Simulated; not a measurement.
**From PBE to G0W0: HfS2/HfS2/HfS2 (1T multilayer)**

Wanted: the gap of HfS2/HfS2/HfS2 (1T multilayer) with a many-body correction, and the time that it takes.

Program: an electronic-structure code. Level of theory: PBE, then G0W0 on it, plane waves, PAW. Results are calculated unless marked as measured.

## (1) The starting structure

The cell holds 9 atoms: 3 Hf and 6 S. Cell: a = 3.640 Å, b = 3.640 Å, c = 56.600 Å, α = 90.0°, β = 90.0°, γ = 120.0°. Regions: layer 1 (HfS2), 3 atoms (1 Hf and 2 S); layer 2 (HfS2), 3 atoms (1 Hf and 2 S); layer 3 (HfS2), 3 atoms (1 Hf and 2 S). Vacuum lies along c.

The start is a generated structure, not a measured one. In the band run's own cell and settings the largest force is 0.09 eV/Å. Spin-orbit coupling is left out unless a step names it. The Coulomb interaction is cut off across the vacuum.

## (2) Relaxation

The structure is relaxed first.

This step: DFT, PBE-D3(BJ), plane waves, PAW; PAW set soft_1.

input.yaml

```yaml
crystal:
  lattice:
    - [3.64, 0.0, 0.0]
    - [-1.82, 3.1523324698, 0.0]
    - [0.0, 0.0, 56.6]
  atoms:
    - { symbol: Hf, position: [0.0, 0.0, 0.3957597173] }
    - { symbol: S, position: [0.3333333333, 0.6666666667, 0.4213780919] }
    - { symbol: S, position: [0.6666666667, 0.3333333333, 0.3701413428] }
    - { symbol: Hf, position: [0.0, 0.0, 0.5] }
    - { symbol: S, position: [0.3333333333, 0.6666666667, 0.5256183745] }
    - { symbol: S, position: [0.6666666667, 0.3333333333, 0.4743816255] }
    - { symbol: Hf, position: [0.0, 0.0, 0.6042402827] }
    - { symbol: S, position: [0.3333333333, 0.6666666667, 0.6298586572] }
    - { symbol: S, position: [0.6666666667, 0.3333333333, 0.5786219081] }
  periodic: [true, true, false]
kpoints:
  mp_grid: { grid: [6, 6, 1] }
hamiltonian:
  xc: pbe
  dispersion: d3bj
  pseudopotentials: { kind: paw, paw: { folder: soft_1 } }
scf:
  occupations: { method: fermi_dirac, width: 0.02 }
relax:
  f_tol: 0.01
  max_steps: 100
  cell: {}
```

Run with:

```console
$ dft run input.yaml --threads 3 --pin off --max-ram 92160MiB --backend cuda --events-out ev --progress --plain --runs-dir out --devices 1 --max-vram 13GiB
```

Numbers of over 12 decimals in the logs are rounded to 6 here.

The program printed:

```text
GPUs: using 1 of 1 available (devices: 1).
Engine: dft, x86_64-unknown-linux-gnu
Pseudopotentials: kind: paw
Pseudopotential: Hf, paw, valence charge 26, recommended cutoff 420 eV (normal), soft_1/Hf.paw
Pseudopotential: S, paw, valence charge 6, recommended cutoff 420 eV (normal), soft_1/S.paw
Functional definition: PBE
  parameter kappa = 0.804
  parameter beta = 0.066725
  exchange = pbe_x(kappa = kappa, mu = beta*pi^2/3)
  correlation = pbe_c(beta = beta)
device memory: the entry about to start is reckoned to put 5.3 GiB on a device that reports 40.8 GiB free (of which the cap on the GPU budget leaves the run 13.0 GiB)
GPU FFT provider: cuFFT
GPU libraries: cuBLAS 13.8.2, cuFFT 12.4.0, cuSOLVER 12.3.4
Crystal: 9 atoms, lattice volume = 649.456 Å³
Basis set: ecut = 420 eV, 12489 PW (Γ), exchange–correlation on 50×50×768 points (8 copies of the dense FFT grid, shifted against one another)
Bands: 69, of which v1, the nominal top of the filled ones, is band 57 counted from 1 (56 counted from 0)
Symmetry: 12 space group operations
Space group: P-3m1 (ITA 164), of the structure as read, at distance tolerance 8.7e-5 Å
k-points: 7 of 36
Non-local potential: Hf, projectors of the file, l = 0: 3, l = 1: 2, l = 2: 2, l = 3: 3
Non-local potential: S, projectors of the file, l = 0: 2, l = 1: 2, l = 2: 1
PAW form: soft (Blöchl's): semilocal exchange-correlation on the pseudo side does not see the compensation charge
PAW one-centre angular grid: Hf, 590 points (default); XC on 64 Gauss nodes
PAW one-centre angular grid: S, 110 points (default); XC on 64 Gauss nodes
Initial density: superposition of atomic densities (neutral atoms: chi_scale 0, normalization atom)
Initial wavefunctions: pseudopotential atomic-orbital guess
GPU buffer pool allocated for 240000 grid points (all kernels)
GPU transforms: local potential and band sums: pruned to the plane-wave sphere, on 25×25×384
Functional: x = pbe(κ = 0.804, μ = 0.219515), c = pbe(β = 0.066725)
SCF iter   1: F=—  HF=-52598.357306 eV  |F-HF|=—  |Δ(HF+E_count)|=         —  Δρ=2.97e-2  dr2=9.33e0  ethr=3.10e-3  ⟨swp⟩=14.3  Hψ=3090  notcnv=0  defer=2
preconditioner: auto → Resta (q_TF=auto, 2.042 Å⁻¹)  ε∞=2.4  [insulator: Δε(μ)=2.170 eV  Ē_g=11.535 eV  σ=0.020 eV  W_gap=1.00  n_scr=78 (ndim 8)  ℏωp=13.8 eV  f_vac=0.679  D(μ)=0.00/eV (n_scr^D=0)  ε∞_Penn≈2.4  vacuum switching on, ρ_ref=9.6e-3 e/Å³]
SCF iter   2: F=—  HF=-52595.834765 eV  |F-HF|=—  |Δ(HF+E_count)|=    2.52e0  Δρ=1.16e-2  dr2=9.83e-1  ethr=3.10e-3  ⟨swp⟩=4.7  Hψ=1263  notcnv=0  defer=24
SCF iter   3: F=—  HF=-52595.667151 eV  |F-HF|=—  |Δ(HF+E_count)|=   1.68e-1  Δρ=5.86e-3  dr2=1.91e-1  ethr=8.62e-4  ⟨swp⟩=3.7  Hψ=1106  notcnv=0  defer=24
SCF iter   4: F=—  HF=-52595.663897 eV  |F-HF|=—  |Δ(HF+E_count)|=   3.25e-3  Δρ=2.40e-3  dr2=2.17e-2  ethr=1.67e-4  ⟨swp⟩=4.1  Hψ=1110  notcnv=0  defer=24
SCF iter   5: F=—  HF=-52595.668960 eV  |F-HF|=—  |Δ(HF+E_count)|=   5.06e-3  Δρ=4.15e-4  dr2=1.39e-3  ethr=1.90e-5  ⟨swp⟩=2.6  Hψ=1033  notcnv=0  defer=24
SCF iter   6: F=—  HF=-52595.667865 eV  |F-HF|=—  |Δ(HF+E_count)|=   1.09e-3  Δρ=1.50e-4  dr2=4.39e-4  ethr=1.22e-6  ⟨swp⟩=3.0  Hψ=1165  notcnv=0  defer=24
SCF iter   7: F=—  HF=-52595.668126 eV  |F-HF|=—  |Δ(HF+E_count)|=   2.60e-4  Δρ=9.42e-5  dr2=2.39e-4  ethr=3.85e-7  ⟨swp⟩=3.0  Hψ=749  notcnv=0  defer=24
SCF iter   8: F=—  HF=-52595.668323 eV  |F-HF|=—  |Δ(HF+E_count)|=   1.98e-4  Δρ=4.42e-5  dr2=4.36e-5  ethr=2.10e-7  ⟨swp⟩=2.0  Hψ=600  notcnv=0  defer=24
SCF iter   9: F=—  HF=-52595.668850 eV  |F-HF|=—  |Δ(HF+E_count)|=   5.26e-4  Δρ=1.57e-5  dr2=3.10e-6  ethr=3.83e-8  ⟨swp⟩=3.3  Hψ=1002  notcnv=0  defer=24
SCF iter  10: F=—  HF=-52595.668851 eV  |F-HF|=—  |Δ(HF+E_count)|=   1.14e-6  Δρ=7.69e-6  dr2=8.83e-7  ethr=2.72e-9  ⟨swp⟩=2.9  Hψ=1066  notcnv=0  defer=24
SCF iter  11: F=-52595.668850 eV  HF=-52595.668851 eV  |F-HF|=1.04e-7  |Δ(HF+E_count)|=   2.94e-7  Δρ=3.12e-6  dr2=8.71e-8  ethr=8.77e-11  ⟨swp⟩=6.0  Hψ=2978  notcnv=0
SCF 1 converged in 11 iterations: F = -52595.668850 eV  dr2 = 8.71e-8
  greatest PAW one-centre occupation: 0.999 electrons in one spin orbital (limit 2), on the Hf atom at site 6 (counted from 0), in its partial waves of l = 0
relax step   1: F+E_penalty+E_count = -52595.66885045 eV  Δ(F+E_penalty+E_count) = +0.000e0 eV  max|allowed force component| = 6.963e-2 eV/Å  Δτ_max = 0.0000 Å  P = -2.614 N/m  Ω = 649.456 Å³  fix = [c, alpha, beta]  reactions: c +0.000 N/m  (11 SCF iters, dr2 threshold 1.00e-7 eV, accepted)
[...]
relax step   2: F+E_penalty+E_count = -52595.68103665 eV  Δ(F+E_penalty+E_count) = -1.219e-2 eV  max|allowed force component| = 9.358e-2 eV/Å  Δτ_max = 0.1972 Å  P = +1.127 N/m  Ω = 634.139 Å³  energy of the carried Pulay correction = +9.678e-4 eV  fix = [c, alpha, beta]  reactions: c +0.000 N/m  (9 SCF iters, dr2 threshold 9.00e-7 eV, accepted)
[...]
relax step   3: F+E_penalty+E_count = -52595.68831306 eV  Δ(F+E_penalty+E_count) = -7.276e-3 eV  max|allowed force component| = 6.964e-2 eV/Å  Δτ_max = 0.0987 Å  P = +0.418 N/m  Ω = 639.956 Å³  energy of the carried Pulay correction = +5.976e-4 eV  fix = [c, alpha, beta]  reactions: c +0.000 N/m  (8 SCF iters, dr2 threshold 5.47e-7 eV, accepted)
[...]
relax step   4: F+E_penalty+E_count = -52595.68938476 eV  Δ(F+E_penalty+E_count) = -1.072e-3 eV  max|allowed force component| = 2.715e-3 eV/Å  Δτ_max = 0.0261 Å  P = +0.016 N/m  Ω = 640.322 Å³  energy of the carried Pulay correction = +5.744e-4 eV  fix = [c, alpha, beta]  reactions: c +0.000 N/m  (7 SCF iters, dr2 threshold 3.03e-7 eV, accepted)
[...]
relax step   5: F+E_penalty+E_count = -52595.68881844 eV  Δ(F+E_penalty+E_count) = +5.663e-4 eV  max|allowed force component| = 2.862e-3 eV/Å  Δτ_max = 0.0000 Å  P = +0.014 N/m  Ω = 640.322 Å³  fix = [c, alpha, beta]  reactions: c +0.000 N/m  stress off target by 1.38e-2 N/m on what of the cell is left free  SCF on the basis re-selected at this cell (its energy is not comparable with the rows above)  (9 SCF iters)
basis re-selected at this cell: Δ(F+E_penalty+E_count) = +5.663e-4 eV, ΔP = -0.002 N/m vs the last step (what re-selecting the basis moved, of the pressure what is left beyond the Pulay correction that the steps carried, after the strain that the cell walked since its last selection, with what the two solves' SCF thresholds leave and, on support functions, any second-order correction that the steps lacked; it is no m [...]
SCF converged after 9 iterations
Free energy (F): -52595.688818 eV
Harris-Foulkes:  -52595.688818 eV  (|F-HF|=2.84e-10)
Internal energy: -52595.688818 eV  (E = F + TS)
E sigma→0 (E₀):  -52595.688818 eV
Fermi energy:    -5.764586 eV
--- Per-component energies (eV) ---
  E_band       = -2371.282435
  E_kinetic    = 1849.937814
  E_local      = -921649.372083  (includes V_loc(G=0)·N_el)
  E_nonlocal   = 390.286905
  E_hartree    = 459267.078259
  E_xc         = -1332.278181
  E_vxc        = -1259.464375  (∫ρ·V_xc dr)
  E_paw        = -26744.595615  (= ΣΔE_a)
  E_vpaw       = -236.827157  (= ΣTr[D̂ρ^β])
  E_aug_tail   = 0.000244  (compensation charges beyond the density's cutoff)
  E_ewald      = 435625.953672
  E_disp       = -2.699834  (pairwise vdW)
  E_smearing   = -0.000000  (= −TS)
  E_closure    = 0.000000  (closes the sum)
  Σ components = -52595.688818   (vs F -52595.688818, Δ=0.00e0)
--- Forces (eV/Å), atoms counted from 1 ---
  atom   1  Hf     0.00000000    -0.00000000     0.00106631
  atom   2  S      0.00000000    -0.00000000     0.00281797
  atom   3  S     -0.00000000     0.00000000    -0.00188354
  atom   4  Hf     0.00000000     0.00000000     0.00000000
  atom   5  S      0.00000000    -0.00000000     0.00286188
  atom   6  S     -0.00000000     0.00000000    -0.00286188
  atom   7  Hf    -0.00000000     0.00000000    -0.00106631
  atom   8  S      0.00000000    -0.00000000     0.00188354
  atom   9  S     -0.00000000     0.00000000    -0.00281797
  max |Σ_I F_I| component: 8.67e-19 eV/Å
--- 2D stress c σ (N/m, compression-positive) ---
        0.013794       0.000000       0.000000
        0.000000       0.013794       0.000000
        0.000000       0.000000       0.000000
  P = ½ c Tr σ = 0.0138 N/m
--- Band table (eV; the first three rows and the last of 7) ---
  k-point 0: bands = [... 53 lower, -6.3594, -6.3594, -6.3126, -6.3126, -4.3223, -4.3223, -4.2938, -4.2938, ... 8 higher]
  k-point 1: bands = [... 53 lower, -6.9477, -6.8795, -6.8015, -6.4320, -4.4607, -4.4345, -4.4248, -3.5343, ... 8 higher]
  k-point 2: bands = [... 53 lower, -7.4009, -7.3187, -7.2809, -6.9539, -5.0073, -4.9530, -4.9110, -2.6378, ... 8 higher]
  k-point 6: bands = [... 53 lower, -8.1803, -8.1196, -8.1196, -7.9679, -3.6187, -3.5286, -3.4630, -2.8991, ... 8 higher]
--- Relaxed structure (4 steps of the walk, 4 accepted, 1 SCFs on fresh bases) ---
  F+E_penalty+E_count = -52595.68881844 eV   max|allowed force component| = 2.862e-3 eV/Å   (the final SCF, on the basis selected at the relaxed cell)
  cell:  # Å, volume = 640.3217 Å³
    - [3.614312, 0.0, 0]
    - [-1.807156, 3.130086, 0]
    - [0, 0, 56.6]
  atoms:
    - { symbol: Hf, position: [0, 0, 0.397911] }
    - { symbol: S, position: [0.333333, 0.666667, 0.423580] }
    - { symbol: S, position: [0.666667, 0.333333, 0.372190] }
    - { symbol: Hf, position: [0, 0, 0.500000] }
    - { symbol: S, position: [0.333333, 0.666667, 0.525655] }
    - { symbol: S, position: [0.666667, 0.333333, 0.474345] }
    - { symbol: Hf, position: [0, 0, 0.602089] }
    - { symbol: S, position: [0.333333, 0.666667, 0.627810] }
    - { symbol: S, position: [0.666667, 0.333333, 0.576420] }
```

The job ended after 12 s (1 × NVIDIA H100 80GB HBM3 (shared by 6 runs) with 3 threads of AMD EPYC 7R13 (Zen 3), shared host; peak memory 1.1 GiB; 20 s of CPU time).

Relaxation path:

```
step  energy less that of the first step (eV)  largest force component (eV/Å)  volume (Å³)
   1                                   0.0000                          0.0696       649.46
   2                                  -0.0122                          0.0936       634.14
   3                                  -0.0195                          0.0696       639.96
   4                                  -0.0205                          0.0027       640.32
  5*                                  -0.0200                          0.0029       640.32
```

Relaxation steps marked * repeat the geometry before them on a plane-wave basis chosen anew for their cell, so energy and pressure can jump there.

Forces are held to the 12 operations that the run works with; a distortion that breaks them can't arise in this run.

```
cell as run  before  after  change
      a (Å)   3.640  3.614  -0.7 %
      b (Å)   3.640  3.614  -0.7 %
```

The atoms that moved most (Å, along periodic axes as changes of fractional coordinates times the final cell, across vacuum about the mean position):

```csv
atom,dx,dy,dz,length
S9,0.000,0.000,-0.125,0.125
S2,0.000,0.000,0.125,0.125
Hf7,0.000,0.000,-0.122,0.122
Hf1,0.000,0.000,0.122,0.122
S8,0.000,0.000,-0.116,0.116
S3,0.000,0.000,0.116,0.116
```

The program's warnings for this run: band table not solved further.

## (3) The PBE band structure

Levels along a band path and on the mesh show where this functional puts the band edges.

This step: DFT, PBE, plane waves, PAW; PAW set soft_1.

The cell differs from the one that the last finished run ended in (c 56.600 → 52.100 Å).

input.yaml

```yaml
crystal:
  lattice:
    - [3.6143115939, 0.0, 0.0]
    - [-1.8071557969, 3.1300856575, 0.0]
    - [0.0, 0.0, 52.1]
  atoms:
    - { symbol: Hf, position: [0.0, 0.0, 0.3890936916] }
    - { symbol: S, position: [0.3333333333, 0.6666666667, 0.4169792864] }
    - { symbol: S, position: [0.6666666667, 0.3333333333, 0.3611506974] }
    - { symbol: Hf, position: [0.0, 0.0, 0.5] }
    - { symbol: S, position: [0.3333333333, 0.6666666667, 0.5278709897] }
    - { symbol: S, position: [0.6666666667, 0.3333333333, 0.4721290103] }
    - { symbol: Hf, position: [0.0, 0.0, 0.6109063084] }
    - { symbol: S, position: [0.3333333333, 0.6666666667, 0.6388493026] }
    - { symbol: S, position: [0.6666666667, 0.3333333333, 0.5830207136] }
  periodic: [true, true, false]
kpoints:
  mp_grid: { grid: [6, 6, 1] }
  band_path:
    path:
      - [0, 0, 0]
      - [0.5, 0, 0]
      - [0.3333333333333, 0.3333333333333, 0]
      - [0, 0, 0]
    npoints: 10
hamiltonian:
  xc: pbe
  pseudopotentials: { kind: paw, paw: { folder: soft_1 } }
scf:
  occupations: { method: fermi_dirac, width: 0.02 }
  n_extra_bands: 7
output:
  eigenvalues: true
  forces: true
  stress: true
  write_density: true
  write_potential: true
  elf: true
  volumetric_format: npy
```

The program printed:

```text
[...]
GPUs: using 1 of 1 available (devices: 1).
[...]
GPU FFT provider: cuFFT
GPU libraries: cuBLAS 13.8.2, cuFFT 12.4.0, cuSOLVER 12.3.4
Crystal: 9 atoms, lattice volume = 589.413 Å³
Basis set: ecut = 420 eV, 11395 PW (Γ), exchange–correlation on 50×50×720 points (8 copies of the dense FFT grid, shifted against one another)
Bands: 64, of which v1, the nominal top of the filled ones, is band 57 counted from 1 (56 counted from 0)
Symmetry: 12 space group operations
[...]
k-points: 7 of 36
[...]
GPU buffer pool allocated for 225000 grid points (all kernels)
[...]
SCF iter   1: F=—  HF=-52595.594135 eV  |F-HF|=—  |Δ(HF+E_count)|=         —  Δρ=3.09e-2  dr2=8.92e0  ethr=3.10e-3  ⟨swp⟩=15.6  Hψ=2920  notcnv=0
[...]
SCF iter  10: F=-52592.988992 eV  HF=-52592.988992 eV  |F-HF|=2.94e-8  |Δ(HF+E_count)|=   3.30e-8  Δρ=3.20e-6  dr2=8.12e-8  ethr=8.77e-11  ⟨swp⟩=29.4  Hψ=6626  notcnv=0
SCF 1 converged in 10 iterations: F = -52592.988992 eV  dr2 = 8.12e-8
[...]
NSCF: frozen V_eff on 31 k-points
WARN: The output density's exchange-correlation potential varies sharply where the density is thin. Do not read a vacuum level from v_tot or v_xc, or from such a field of the output density. On a cell that repeats whose density bears no net charge and no dipole along the vacuum's axis use v_es (v_loc + v_h of the components); under efield.dipole_correction with no amplitude use v_es + v_field, which holds any externa [...]
SCF converged after 10 iterations
Free energy (F): -52592.988992 eV
[...]
Internal energy: -52592.988992 eV  (E = F + TS)
E sigma→0 (E₀):  -52592.988992 eV
Fermi energy:    -5.764852 eV
[...]
--- Forces (eV/Å), atoms counted from 1 ---
  atom   1  Hf     0.00000000    -0.00000000    -0.07739255
  atom   2  S      0.00000000    -0.00000000    -0.02732632
  atom   3  S     -0.00000000     0.00000000    -0.08928786
  atom   4  Hf     0.00000000     0.00000000     0.00000000
  atom   5  S      0.00000000    -0.00000000    -0.01108816
  atom   6  S     -0.00000000     0.00000000     0.01108816
  atom   7  Hf    -0.00000000     0.00000000     0.07739255
  atom   8  S      0.00000000    -0.00000000     0.08928786
  atom   9  S      0.00000000     0.00000000     0.02732632
  max |Σ_I F_I| component: 9.25e-18 eV/Å
--- 2D stress c σ (N/m, compression-positive) ---
        4.122741       0.000000       0.000000
        0.000000       4.122741       0.000000
        0.000000       0.000000       0.000000
  P = ½ c Tr σ = 4.1227 N/m
--- Band table (eV; the first three rows and the last of 7) ---
  k-point 0: bands = [... 53 lower, -6.3597, -6.3597, -6.3129, -6.3129, -4.3225, -4.3225, -4.2941, -4.2941, ... 3 higher]
  k-point 1: bands = [... 53 lower, -6.9480, -6.8798, -6.8018, -6.4322, -4.4610, -4.4348, -4.4251, -3.5345, ... 3 higher]
  k-point 2: bands = [... 53 lower, -7.4012, -7.3190, -7.2812, -6.9541, -5.0075, -4.9533, -4.9113, -2.6381, ... 3 higher]
  k-point 6: bands = [... 53 lower, -8.1806, -8.1199, -8.1199, -7.9681, -3.6189, -3.5289, -3.4633, -2.8993, ... 3 higher]
```

Wall time 7.7 s (1 × NVIDIA H100 80GB HBM3 (shared by 6 runs) with 3 threads); peak memory 1.2 GiB; 9 s of CPU time.

This step gave:

```
filled bands                    : 57
gap                             : 1.103 eV
valence top at                  : Γ
conduction bottom at            : M
least direct gap                : 1.915 eV
cell height                     : 52.10 Å
thickness between outer atoms   : 14.47 Å
ionisation potential (top face) : 6.313 eV
electron affinity (top face)    : 5.210 eV
```

Over mesh and path the gap is 1.103 eV, from k = Γ to k = (0.500, 0.000, 0.000). The least direct gap found is 1.915 eV, at k = (0.250, 0.000, 0.000). The program's warnings for this run: xc potential rough in thin density.

The electronic bands at the labelled points (eV, zero at the top of the highest nominally filled band):

| point | band 54 | band 55 | band 56 | band 57 | band 58 | band 59 | band 60 | band 61 |
| --- | --- | --- | --- | --- | --- | --- | --- | --- |
| Γ | -0.05 | -0.05 | 0.00 | 0.00 | 1.99 | 1.99 | 2.02 | 2.02 |
| halfway | -0.87 | -0.85 | -0.61 | -0.35 | 1.57 | 1.59 | 1.62 | 3.27 |
| M | -1.23 | -1.10 | -1.00 | -0.94 | 1.10 | 1.17 | 1.21 | 4.12 |
| halfway | -1.82 | -1.60 | -1.42 | -1.22 | 1.91 | 2.03 | 2.12 | 3.85 |
| K | -1.87 | -1.81 | -1.81 | -1.66 | 2.69 | 2.78 | 2.85 | 3.41 |
| halfway | -1.62 | -0.75 | -0.64 | -0.57 | 2.24 | 2.33 | 2.41 | 2.51 |
| Γ | -0.05 | -0.05 | 0.00 | 0.00 | 1.99 | 1.99 | 2.02 | 2.02 |

ELF in the ca plane at fractional y = 0.000, with atoms of Hf within 0.2 Å of it. It is the smooth field of the valence electrons, not physical close to the nuclei.

Ten even steps from '0' (0.00) to '9' (0.85), each cell a mean:
```
00000000000000000000004999720100000001599972
00000000000000000023322577413320001332267631
00000000000000001357773211257752014776311125
00000000000000013578987422589973016898731258
00000000000000013689998523689984016899742368
00000000000000002468886211478873015888521147
00000000000000000235642343235641003564234323
00000000000000000011213799611210000121389851
00000000000000000000005999820000000001699982
```
Columns run along c (16.0 Å, from fractional 0.22 to 0.53 of the cell), rows up along a (3.6 Å). Atoms in or near the plane, at fractional coordinates: Hf at (0.39, 0.00), Hf at (0.50, 0.00).

Electrostatic potential energy in the ca plane at fractional y = 0.000, with atoms of Hf within 0.2 Å of it. With pseudopotentials it is smooth inside the atoms' cores, unlike the true potential.

Ten even steps from '0' (-39 eV) to '9' (0 eV), each cell a mean:
```
99999999999999999999872010047999999986201005
99999999999999999999875201368999999987510136
99999999999999999999887656788999999988765678
99999999999999999998888888888899999888888888
99999999999999999998888888888889999888888888
99999999999999999999888777888899999888877788
99999999999999999999886433578999999988643357
99999999999999999999873000158999999987300016
99999999999999999999861031047999999986103104
```
Columns run along c (16.0 Å, from fractional 0.22 to 0.53 of the cell; values clipped at the 3rd and 97th percentile), rows up along a (3.6 Å). Atoms in or near the plane, at fractional coordinates: Hf at (0.39, 0.00), Hf at (0.50, 0.00).

[end of part 1 of 2]

[Paths, hosts, dates, memory and timing lines, banners, echoed tables and standing remarks are left out of the program output.]

[Logs are printed without paths, hosts, clocks, repeated set-up lines and the standing remarks that a program may print on its own settings, such as how far it seeks lower states.]

[Runs of the session that timed out or met a known fault of the program may be left out.]

[Cells called generated may have been cut or substituted from an entry of the Crystallography Open Database or the Materials Project.]

[Hosts, paths, dates, database ids (printed as entryN), source tags and the programs' standing remarks are cut or masked in the printed files.]
